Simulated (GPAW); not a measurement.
# Calculated records

```
A Nb chain with a Zn atom on top of one atom: relaxation, then transmission at s
1.0
     9.00000    0.00000    0.00000
     0.00000    9.00000    0.00000
     0.00000    0.00000   39.95000
Nb Zn
17 1
Direct
  0.50000 0.50000 0.02941
  0.50000 0.50000 0.08824
  0.50000 0.50000 0.14706
  0.50000 0.50000 0.20588
  0.50000 0.50000 0.26471
  0.50000 0.50000 0.32353
  0.50000 0.50000 0.38235
  0.55183 0.50000 0.44577
  0.43515 0.50000 0.50000
  0.55183 0.50000 0.55423
  0.50000 0.50000 0.61765
  0.50000 0.50000 0.67647
  0.50000 0.50000 0.73529
  0.50000 0.50000 0.79412
  0.50000 0.50000 0.85294
  0.50000 0.50000 0.91176
  0.50000 0.50000 0.97059
  0.73479 0.50000 0.50000
# method: GPAW LCAO, PAW setups; Landauer transmission from Green's functions with principal layers (ASE), zero bias (and 2 further levels or steps)
# program: GPAW 26.7.0
# settings of one run: DZP basis, PBE, grid spacing 0.2 Å, smearing width 0.1 eV, energies (-2, 2, 0.025) eV, broadening 0.0001 eV, 1×1×2 SCF mesh, 10 k-points along the leads, period 11.75 Å, temperature 300 K, bias (0.1, 0.2, 0.5, 1, 1.5, 2) V
# cost: 7 runs, 2 h in all on 1 thread of Arm Neoverse V1, shared host (the runs of this entry)
# notes: The leads kept an estimated spacing and the cell its length, so the junction may be under some tension or compression. The geometry comes from the orbital basis, which tends to overbind, and kept the symmetry of the start, so a structure of lower symmetry may lie lower. The run had no spin polarisation, so a magnetic state, which chains and small molecules with open shells often have, wasn’t tested. The currents use the zero-bias T(E) throughout, which holds only while the bias is small against the distance to the nearest feature.
# conductance: 3.86 G₀
# transmission at the Fermi level, mean of the spins: 3.88
# thermopower: -4.52 μV/K
```

[Logs are printed without paths, hosts, clocks, repeated set-up lines and the standing remarks that a program may print on its own settings, such as how far it seeks lower states.]

[Hosts, paths, dates, database ids (printed as entryN), source tags and the programs' standing remarks are cut or masked in the printed files.]
